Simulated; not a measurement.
# A ZnSe well between MgS barriers: predicting the first resolved resonance of holes

**Method.** Plane waves with PAW datasets, r2SCAN. Leads and well are ZnSe (zinc blende 111), and the two barriers 4 planes of MgS (zinc blende 111) each, on a net of side 4.059 Å with joins as laid. T(E) is solved on steps of 12.5 meV at the wavevector of the lead's valence edge. E₁ is the first peak that stands 70 % over the least T within 0.2 eV on each side, counted from the lead's edge (half a step before its first open grid energy); L is the number of planes times their mean spacing in the bulk crystal.

What is known so far:

```tsv
planes in the well	L (Å)	E₁ (eV)	height of the peak
6	9.7	0.606	1.00
18	29.2	0.181	0.70
```

Q: A further well has 14 planes, L = 22.7 Å. Take E₁ = A / (L + δ)², the law of a box with a free offset δ in its width, fit A and δ, and predict E₁.

**Worked fit.** Take u = 1/√E₁: 1.285 and 2.351 eV^−½. The line through the two points has the slope (2.351 − 1.285) / (29.2 − 9.7) = 0.0547 and reaches u = 0 at L = −13.8 Å, so δ = 13.8 Å. At L = 22.7 Å, u = 0.0547 × (22.7 + 13.8) = 1.995, and E₁ = 1/u² = 0.251 eV.

What the calculation gave: The run gave E₁ = 0.244 eV, so the prediction misses by +7 meV, about a grid step or less. With A = π²ħ²/2m = 37.6 eV Å² / m, the slope means m = 37.6 × 0.0547² = 0.11 mₑ along the normal. δ stands for the tails in finite walls, phase shifts and any departure from a parabola together.

Caveats: Semilocal functionals make gaps too small, often by an eV or more, which enters masses and offsets. Heights are maxima on the energy grid, and narrower levels, such as those of heavy bands, can be missed. No spin-orbit coupling. Series are chosen for lead steps under 40 meV (30 for wells), a barrier that blocks and a steady trend in the rows shown; the data set holds 516 series of this kind, and not all pass.

Measured cost of this study's runs, whether or not they are used above (r2SCAN, cutoff 500 eV), all on 4 threads of Intel Xeon Platinum 8488C (Sapphire Rapids), shared host:

| run | formula | atoms | k-mesh | wall time |
| --- | --- | --- | --- | --- |
| cell relaxation | MgS | 6 | 6×6×4 | 9.5 s |
| SCF and bands | MgS | 6 | 8×8×4 | 13 s |
| cell relaxation | ZnSe | 6 | 6×6×4 | 16 s |
| SCF and bands | ZnSe | 6 | 8×8×4 | 18 s |
| SCF and transmission | Mg4Zn9Se9S4 | 26 | 8×8×1 | 1.8 min |
| SCF, transmission and DOS | Mg4Zn9Se9S4 | 26 | 8×8×1 | 2.2 min |
| SCF and transmission | Mg4Zn13Se13S4 | 34 | 8×8×1 | 3.9 min |
| SCF and transmission | Mg4Zn15Se15S4 | 38 | 8×8×1 | 4.8 min |

[Logs are printed without paths, hosts, clocks, repeated set-up lines and the standing remarks that a program may print on its own settings, such as how far it seeks lower states.]
